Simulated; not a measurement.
# Which site? Si in place of Al in random zinc-blende (Ga, In, Al)As solid solution (64 atoms)

Aim: make Si in place of Al at several sites of random zinc-blende (Ga, In, Al)As solid solution (64 atoms), relax each, and compare their energies.

Program: an electronic-structure code. Level of theory: Kohn-Sham DFT, PBE, PAW (set soft_1), plane waves. Results are calculated unless marked as measured.

### Step 1. Starting point

The cell holds 64 atoms: 10 In, 32 As, 11 Ga and 11 Al. Its edges and angles: a = 11.554 Å, b = 11.554 Å, c = 11.554 Å, α = 90.0°, β = 90.0°, γ = 90.0°. It derives from GaAs and InAs and AlAs. Zinc-blende lattice (a = 5.777 Å, the mean of the end members), 2 x 2 x 2 cells, metal sites filled at random with 11 Ga, 10 In, 11 Al; every coordinate displaced by a Gaussian of 0.07 Å.

What the set-up can't give: The Brillouin zone is sampled at Γ only, in a cell whose shortest periodic width is 12 Å.

### Step 2. Single point at the start

A single point comes first, to see the forces before anything moves.

input.yaml

```yaml
crystal:
  lattice:
    - [11.554, 0.0, 0.0]
    - [0.0, 11.554, 0.0]
    - [0.0, 0.0, 11.554]
  atoms:
    - { symbol: In, position: [0.99668, 0.01003, 0.00503] }
    - { symbol: As, position: [0.13133, 0.13022, 0.12628] }
    - { symbol: In, position: [0.99366, 0.24601, 0.2451] }
    - { symbol: As, position: [0.1306, 0.38014, 0.37351] }
    - { symbol: In, position: [0.24705, 0.99576, 0.24758] }
    - { symbol: As, position: [0.36699, 0.12436, 0.36609] }
    - { symbol: Ga, position: [0.23738, 0.25162, 0.00095] }
    - { symbol: As, position: [0.36393, 0.37774, 0.11576] }
    - { symbol: Ga, position: [0.98679, 0.99536, 0.49784] }
    - { symbol: As, position: [0.12726, 0.13003, 0.62804] }
    - { symbol: Ga, position: [0.99454, 0.2496, 0.75101] }
    - { symbol: As, position: [0.12411, 0.37105, 0.87016] }
    - { symbol: Ga, position: [0.25612, 0.00689, 0.75666] }
    - { symbol: As, position: [0.36487, 0.12958, 0.87116] }
    - { symbol: Al, position: [0.26161, 0.25804, 0.5021] }
    - { symbol: As, position: [0.38345, 0.37537, 0.63698] }
    - { symbol: In, position: [0.00411, 0.50353, 0.98883] }
    - { symbol: As, position: [0.1241, 0.62057, 0.11753] }
    - { symbol: In, position: [0.99557, 0.76105, 0.24674] }
    - { symbol: As, position: [0.11283, 0.86942, 0.36621] }
    - { symbol: Al, position: [0.25517, 0.50878, 0.26268] }
    - { symbol: As, position: [0.37389, 0.6299, 0.371] }
    - { symbol: Al, position: [0.24671, 0.7447, 0.99978] }
    - { symbol: As, position: [0.36484, 0.88475, 0.12772] }
    - { symbol: Al, position: [0.99901, 0.49826, 0.50027] }
    - { symbol: As, position: [0.1308, 0.63361, 0.63794] }
    - { symbol: In, position: [0.99087, 0.75111, 0.75792] }
    - { symbol: As, position: [0.1159, 0.87547, 0.87232] }
    - { symbol: Ga, position: [0.24451, 0.49849, 0.75042] }
    - { symbol: As, position: [0.38323, 0.62553, 0.87637] }
    - { symbol: Al, position: [0.24804, 0.74775, 0.50115] }
    - { symbol: As, position: [0.37091, 0.87346, 0.62635] }
    - { symbol: In, position: [0.51001, 0.98679, 0.01516] }
    - { symbol: As, position: [0.62936, 0.12645, 0.13415] }
    - { symbol: Al, position: [0.49777, 0.25373, 0.2549] }
    - { symbol: As, position: [0.62519, 0.36589, 0.37216] }
    - { symbol: Ga, position: [0.76456, 0.99344, 0.24453] }
    - { symbol: As, position: [0.87031, 0.11419, 0.36759] }
    - { symbol: Ga, position: [0.75959, 0.23719, 0.99429] }
    - { symbol: As, position: [0.87221, 0.39219, 0.11622] }
    - { symbol: Ga, position: [0.49859, 0.00216, 0.4948] }
    - { symbol: As, position: [0.62532, 0.14172, 0.62185] }
    - { symbol: Al, position: [0.51256, 0.25075, 0.73586] }
    - { symbol: As, position: [0.62026, 0.37916, 0.8683] }
    - { symbol: Ga, position: [0.7521, 0.00063, 0.74278] }
    - { symbol: As, position: [0.87146, 0.12504, 0.86057] }
    - { symbol: Al, position: [0.74487, 0.25662, 0.49666] }
    - { symbol: As, position: [0.87516, 0.37773, 0.62919] }
    - { symbol: Al, position: [0.50514, 0.50111, 0.00403] }
    - { symbol: As, position: [0.63161, 0.63591, 0.13041] }
    - { symbol: In, position: [0.50097, 0.7497, 0.24936] }
    - { symbol: As, position: [0.62948, 0.88432, 0.3785] }
    - { symbol: Ga, position: [0.75551, 0.48945, 0.26486] }
    - { symbol: As, position: [0.87716, 0.61663, 0.38194] }
    - { symbol: In, position: [0.74689, 0.75296, 0.99678] }
    - { symbol: As, position: [0.8705, 0.87513, 0.11836] }
    - { symbol: Al, position: [0.49486, 0.49442, 0.4951] }
    - { symbol: As, position: [0.62464, 0.61374, 0.63023] }
    - { symbol: Ga, position: [0.50078, 0.74635, 0.75378] }
    - { symbol: As, position: [0.61555, 0.88259, 0.87185] }
    - { symbol: In, position: [0.74918, 0.49357, 0.75599] }
    - { symbol: As, position: [0.88022, 0.62414, 0.86822] }
    - { symbol: Al, position: [0.75323, 0.75396, 0.5153] }
    - { symbol: As, position: [0.88247, 0.87, 0.62774] }
kpoints:
  mp_grid: { grid: [1, 1, 1] }
hamiltonian:
  xc: pbe
  pseudopotentials: { kind: paw, paw: { folder: soft_1 } }
scf:
  occupations: { method: gaussian, width: 0.025 }
output:
  forces: true
```

Launch:

```bash
dft run input.yaml --threads 4 --pin off --max-ram 8192MiB --backend cpu --events-out ev --progress --plain --runs-dir out
```

Numbers of over 12 decimals in the logs are rounded to 6 here.

Log:

```text
[...]
Pseudopotentials: kind: paw
Pseudopotential: In, paw, valence charge 13, recommended cutoff 420 eV (normal), soft_1/In.paw
Pseudopotential: As, paw, valence charge 15, recommended cutoff 420 eV (normal), soft_1/As.paw
Pseudopotential: Ga, paw, valence charge 13, recommended cutoff 420 eV (normal), soft_1/Ga.paw
Pseudopotential: Al, paw, valence charge 3, recommended cutoff 420 eV (normal), soft_1/Al.paw
[... 5 lines on functional and potentials left out ...]
Crystal: 64 atoms, lattice volume = 1542.400 Å³
Basis set: ecut = 420 eV, 30095 PW (Γ), exchange–correlation on 160×160×160 points (8 copies of the dense FFT grid, shifted against one another)
Bands: 457, of which v1, the nominal top of the filled ones, is band 393 counted from 1 (392 counted from 0)
Symmetry: 1 space group operations
Space group: P1 (ITA 1), of the structure as read, at distance tolerance 1.2e-4 Å
k-points: 1
[... 9 lines on functional and potentials left out ...]
Initial density: superposition of atomic densities (chi_scale 0.1, normalization cell, long waves kept (reshape's long-wave potential 0.16 eV rms))
Initial wavefunctions: pseudopotential atomic-orbital guess
[...]
SCF iter   1: F=—  HF=-258913.162178 eV  |F-HF|=—  |Δ(HF+E_count)|=         —  Δρ=3.94e-2  dr2=2.00e1  ethr=3.10e-3  ⟨swp⟩=6.0  Hψ=1758  notcnv=0  defer=23
preconditioner: auto → Resta (q_TF=auto, 2.438 Å⁻¹)  ε∞=3.5  [insulator: Δε(μ)=0.504 eV  Ē_g=12.892 eV  σ=0.025 eV  W_gap=1.00  n_scr=388 (ndim 8)  ℏωp=20.4 eV  f_vac=0.000  D(μ)=0.00/eV (n_scr^D=0)  ε∞_Penn≈3.5]
SCF iter   2: F=—  HF=-258910.480526 eV  |F-HF|=—  |Δ(HF+E_count)|=    2.68e0  Δρ=2.22e-2  dr2=6.39e0  ethr=2.55e-3  ⟨swp⟩=2.0  Hψ=534  notcnv=0  defer=56
SCF iter   3: F=—  HF=-258909.509451 eV  |F-HF|=—  |Δ(HF+E_count)|=   9.71e-1  Δρ=3.34e-3  dr2=4.80e-1  ethr=8.13e-4  ⟨swp⟩=2.0  Hψ=797  notcnv=0  defer=56
SCF iter   4: F=—  HF=-258909.454349 eV  |F-HF|=—  |Δ(HF+E_count)|=   5.51e-2  Δρ=1.85e-3  dr2=5.33e-2  ethr=6.10e-5  ⟨swp⟩=3.0  Hψ=795  notcnv=0  defer=56
SCF iter   5: F=—  HF=-258909.498376 eV  |F-HF|=—  |Δ(HF+E_count)|=   4.40e-2  Δρ=6.17e-4  dr2=8.41e-3  ethr=6.78e-6  ⟨swp⟩=2.0  Hψ=797  notcnv=0  defer=54
automatic band count: iteration 5 solves 455 bands in place of 457: the levels show a gap, and the empty bands left out lie too high to hold charge; the band table lists the bands solved (type scf.n_extra_bands for more)
SCF iter   6: F=—  HF=-258909.502702 eV  |F-HF|=—  |Δ(HF+E_count)|=   4.33e-3  Δρ=2.61e-4  dr2=1.16e-3  ethr=1.07e-6  ⟨swp⟩=2.0  Hψ=793  notcnv=0  defer=54
SCF iter   7: F=—  HF=-258909.503810 eV  |F-HF|=—  |Δ(HF+E_count)|=   1.11e-3  Δρ=9.25e-5  dr2=1.32e-4  ethr=1.47e-7  ⟨swp⟩=2.0  Hψ=784  notcnv=0  defer=54
SCF iter   8: F=—  HF=-258909.504158 eV  |F-HF|=—  |Δ(HF+E_count)|=   3.48e-4  Δρ=2.97e-5  dr2=1.63e-5  ethr=1.68e-8  ⟨swp⟩=2.0  Hψ=785  notcnv=0  defer=54
SCF iter   9: F=—  HF=-258909.503989 eV  |F-HF|=—  |Δ(HF+E_count)|=   1.69e-4  Δρ=8.45e-6  dr2=1.37e-6  ethr=2.07e-9  ⟨swp⟩=2.0  Hψ=838  notcnv=0  defer=54
SCF iter  10: F=—  HF=-258909.503991 eV  |F-HF|=—  |Δ(HF+E_count)|=   1.96e-6  Δρ=3.14e-6  dr2=2.13e-7  ethr=1.75e-10  ⟨swp⟩=2.0  Hψ=784  notcnv=0  defer=54
SCF iter  11: F=-258909.503991 eV  HF=-258909.503991 eV  |F-HF|=7.47e-8  |Δ(HF+E_count)|=   3.41e-7  Δρ=1.68e-6  dr2=6.15e-8  ethr=1.27e-11  ⟨swp⟩=4.0  Hψ=1636  notcnv=0
SCF 1 converged in 11 iterations: F = -258909.503991 eV  dr2 = 6.15e-8
[...]
SCF converged after 11 iterations
Free energy (F): -258909.503991 eV
Harris-Foulkes:  -258909.503991 eV  (|F-HF|=7.47e-8)
Internal energy: -258909.503991 eV  (E = F + TS)
E sigma→0 (E₀):  -258909.503991 eV
Fermi energy:    7.748965 eV
--- Per-component energies (eV) ---
[...]
Σ components = -258909.503991   (vs F -258909.503991, Δ=0.00e0)
--- Forces (eV/Å), atoms counted from 1 ---
  atom   1  In     0.41378331    -0.13250175    -0.82330230
  atom   2  As    -0.17997270     0.46419176    -0.60682050
  atom   3  In     0.05754310     1.35259596     0.16354713
  atom   4  As     0.06581287     0.02695596     0.90221782
[...]
atom  64  As    -1.80518097     1.73156224    -1.12667534
  max |Σ_I F_I| component: 1.07e-5 eV/Å
```

It took 14 s on 4 threads of AMD EPYC 9B14 (Zen 4), shared host; peak memory 2.3 GiB; 50 s of CPU time.

The r.m.s. force at the start is 1.1 eV/Å.

### Step 3. Relaxation

The atoms are relaxed in the fixed cell, aiming at the force tolerance of the input.

input.yaml

```yaml
crystal:
  lattice:
    - [11.554, 0.0, 0.0]
    - [0.0, 11.554, 0.0]
    - [0.0, 0.0, 11.554]
  atoms:
    [... the 64 atom lines of step 2 ...]
kpoints:
  mp_grid: { grid: [1, 1, 1] }
hamiltonian:
  xc: pbe
  pseudopotentials: { kind: paw, paw: { folder: soft_1 } }
scf:
  occupations: { method: gaussian, width: 0.025 }
output:
  forces: true
relax:
  f_tol: 0.05
  max_steps: 120
```

Log:

```text
[...]
Crystal: 64 atoms, lattice volume = 1542.400 Å³
Basis set: ecut = 420 eV, 30095 PW (Γ), exchange–correlation on 160×160×160 points (8 copies of the dense FFT grid, shifted against one another)
Bands: 472, of which v1, the nominal top of the filled ones, is band 393 counted from 1 (392 counted from 0)
Symmetry: 1 space group operations
[...]
k-points: 1
[...]
SCF iter   1: F=—  HF=-258913.161546 eV  |F-HF|=—  |Δ(HF+E_count)|=         —  Δρ=3.94e-2  dr2=2.00e1  ethr=3.10e-3  ⟨swp⟩=6.0  Hψ=1839  notcnv=0  defer=14
[...]
SCF iter   8: F=—  HF=-258909.503962 eV  |F-HF|=—  |Δ(HF+E_count)|=   2.98e-4  Δρ=3.01e-5  dr2=1.81e-5  ethr=1.64e-8  ⟨swp⟩=2.0  Hψ=785  notcnv=0  defer=71
SCF iter   9: F=-258909.503990 eV  HF=-258909.503989 eV  |F-HF|=1.18e-6  |Δ(HF+E_count)|=   2.72e-5  Δρ=8.86e-6  dr2=1.51e-6  ethr=2.30e-9  ⟨swp⟩=4.0  Hψ=1389  notcnv=0
SCF 1 converged in 9 iterations: F = -258909.503990 eV  dr2 = 1.51e-6
[...]
relax step   1: F+E_penalty+E_count = -258909.50398999 eV  Δ(F+E_penalty+E_count) = +0.000e0 eV  max|allowed force component| = 3.667e0 eV/Å  Δτ_max = 0.0000 Å  (9 SCF iters, dr2 threshold 6.25e-5 eV, accepted)
[...]
relax step   2: F+E_penalty+E_count = -258916.87977654 eV  Δ(F+E_penalty+E_count) = -7.376e0 eV  max|allowed force component| = 9.964e-1 eV/Å  Δτ_max = 0.1938 Å  (6 SCF iters, dr2 threshold 1.00e-4 eV, accepted)
[...]
relax step   3: F+E_penalty+E_count = -258918.04359345 eV  Δ(F+E_penalty+E_count) = -1.164e0 eV  max|allowed force component| = 8.521e-2 eV/Å  Δτ_max = 0.1600 Å  (6 SCF iters, dr2 threshold 6.21e-5 eV, accepted)
[...]
relax step   4: F+E_penalty+E_count = -258918.06290396 eV  Δ(F+E_penalty+E_count) = -1.931e-2 eV  max|allowed force component| = 2.070e-2 eV/Å  Δτ_max = 0.0251 Å  (8 SCF iters, accepted)
SCF converged after 8 iterations
Free energy (F): -258918.062904 eV
[...]
Internal energy: -258918.062904 eV  (E = F + TS)
E sigma→0 (E₀):  -258918.062904 eV
Fermi energy:    7.702608 eV
[...]
Σ components = -258918.062904   (vs F -258918.062904, Δ=0.00e0)
--- Forces (eV/Å), atoms counted from 1 ---
  atom   1  In    -0.00324191    -0.00825776    -0.00932556
  atom   2  As    -0.00902644    -0.00302939    -0.01092549
  atom   3  In     0.00952547     0.00747934     0.00973092
  atom   4  As     0.00156242    -0.00246771    -0.01183427
[...]
atom  64  As    -0.00663860     0.00075980     0.00087264
  max |Σ_I F_I| component: 6.87e-6 eV/Å
--- Relaxed structure (4 steps of the walk, 4 accepted, 0 SCFs on fresh bases) ---
  F+E_penalty+E_count = -258918.06290396 eV   max|allowed force component| = 2.070e-2 eV/Å
  atoms:
    - { symbol: In, position: [0.999538, 0.00518888, -0.00459456] }
    - { symbol: As, position: [0.132840, 0.136369, 0.118422] }
    - { symbol: In, position: [0.998189, 0.253286, 0.254313] }
    - { symbol: As, position: [0.133307, 0.381436, 0.382032] }
[...]
- { symbol: As, position: [0.867454, 0.881986, 0.618614] }
```

It took 39 s on 4 threads; peak memory 2.3 GiB.

The relaxation converged after 4 steps, 8.56 eV below its start, with a largest force component of 0.021 eV/Å.

### Step 4. Single point at the relaxed geometry

The electronic structure is read at the final geometry, in a run of its own.

input.yaml

```yaml
crystal:
  lattice:
    - [11.554, 0.0, 0.0]
    - [0.0, 11.554, 0.0]
    - [0.0, 0.0, 11.554]
  atoms:
    - { symbol: In, position: [0.99954, 0.00519, 0.99541] }
    - { symbol: As, position: [0.13284, 0.13637, 0.11842] }
    - { symbol: In, position: [0.99819, 0.25329, 0.25431] }
    - { symbol: As, position: [0.13331, 0.38144, 0.38203] }
    - { symbol: In, position: [0.25173, 0.00231, 0.25455] }
    - { symbol: As, position: [0.38258, 0.1349, 0.38317] }
    [... 52 atom lines left out ...]
    - { symbol: Ga, position: [0.49538, 0.75084, 0.74358] }
    - { symbol: As, position: [0.62317, 0.87648, 0.85754] }
    - { symbol: In, position: [0.74505, 0.49587, 0.74519] }
    - { symbol: As, position: [0.87604, 0.62565, 0.87254] }
    - { symbol: Al, position: [0.747, 0.75262, 0.49991] }
    - { symbol: As, position: [0.86745, 0.88199, 0.61861] }
kpoints:
  mp_grid: { grid: [1, 1, 1] }
hamiltonian:
  xc: pbe
  pseudopotentials: { kind: paw, paw: { folder: soft_1 } }
scf:
  occupations: { method: gaussian, width: 0.025 }
output:
  forces: true
  stress: true
  populations: true
  dos:
    method: { smearing: { sigma: 0.15 } }
    de: 0.1
    projected: { site_lists: { Al: [Al], As: [As], Ga: [Ga], In: [In] } }
  eigenvalues: true
  write_density: true
  write_potential: true
  volumetric_format: npy
```

Log:

```text
[...]
Crystal: 64 atoms, lattice volume = 1542.400 Å³
Basis set: ecut = 420 eV, 30095 PW (Γ), exchange–correlation on 160×160×160 points (8 copies of the dense FFT grid, shifted against one another)
Bands: 472, of which v1, the nominal top of the filled ones, is band 393 counted from 1 (392 counted from 0)
Symmetry: 1 space group operations
[...]
k-points: 1
[...]
SCF iter   1: F=—  HF=-258921.494186 eV  |F-HF|=—  |Δ(HF+E_count)|=         —  Δρ=3.95e-2  dr2=1.90e1  ethr=3.10e-3  ⟨swp⟩=6.0  Hψ=1783  notcnv=0  defer=3
[...]
SCF iter  11: F=-258918.062901 eV  HF=-258918.062901 eV  |F-HF|=5.75e-8  |Δ(HF+E_count)|=   1.31e-7  Δρ=1.32e-6  dr2=3.29e-8  ethr=1.27e-11  ⟨swp⟩=16.0  Hψ=4076  notcnv=0
SCF 1 converged in 11 iterations: F = -258918.062901 eV  dr2 = 3.29e-8
[...]
SCF converged after 11 iterations
Free energy (F): -258918.062901 eV
[...]
Internal energy: -258918.062901 eV  (E = F + TS)
E sigma→0 (E₀):  -258918.062901 eV
Fermi energy:    7.702602 eV
[...]
--- Forces (eV/Å), atoms counted from 1 ---
  atom   1  In    -0.00316851    -0.00853408    -0.00939698
  atom   2  As    -0.00875530    -0.00311553    -0.01033020
  atom   3  In     0.00948366     0.00707740     0.01022381
  atom   4  As     0.00126750    -0.00295117    -0.01155504
  atom   5  In     0.00377436     0.01217652     0.00132081
  atom   6  As     0.00611461    -0.00561444    -0.00147323
  atom   7  Ga     0.00635864    -0.00051837     0.00955591
  atom   8  As    -0.00541585     0.00173440     0.00176282
  atom   9  Ga    -0.00254151     0.00639219    -0.00200128
  atom  10  As    -0.00753022     0.00463791     0.00083378
  atom  11  Ga     0.00672837    -0.00162863     0.00294854
  atom  12  As     0.00115548     0.00832851     0.00624130
  atom  13  Ga     0.00315658     0.00185247    -0.01272158
  atom  14  As     0.00013656    -0.00154115    -0.00254432
[...]
atom  63  Al     0.00557651    -0.00194588    -0.00690078
  atom  64  As    -0.00594758     0.00069156     0.00134579
  max |Σ_I F_I| component: 4.47e-6 eV/Å
--- Stress (GPa, compression-positive) ---
        3.435819      -0.018074      -0.007024
       -0.018077       3.435319      -0.023061
       -0.007023      -0.023060       3.398599
  P = ⅓ Tr σ = 3.4232 GPa (34.232 kbar)
--- Band table (eV) ---
[...]
--- Löwdin populations: 64 sites ---
  site symbol       q [e]
     0     In     12.6919
     1     As     15.2182
     2     In     12.7084
[...]
63     As     15.1888
  spilling = 0.001754 (of n_electrons = 786.000000)
```

Elapsed: 22 s, on 4 threads; peak memory 2.4 GiB.

Read from the output:

```yaml
free_energy: -258918.0629 eV
free_energy_per_atom: -4045.5947 eV/atom
scf_cycles: 11
pressure: 3.423 GPa
r_m_s_force_component: 0.00667 eV/Å
longest_force: 0.02351 eV/Å
fermi_energy: 7.703 eV
spacing_of_highest_filled_and_lowest_empty_level: 0.645 eV
spilling_of_the_projection: 0.001754
```

[end of part 1 of 2]

[Logs are printed without paths, hosts, clocks, repeated set-up lines and the standing remarks that a program may print on its own settings, such as how far it seeks lower states.]

[Hosts, paths, dates, database ids (printed as entryN), source tags and the programs' standing remarks are cut or masked in the printed files.]
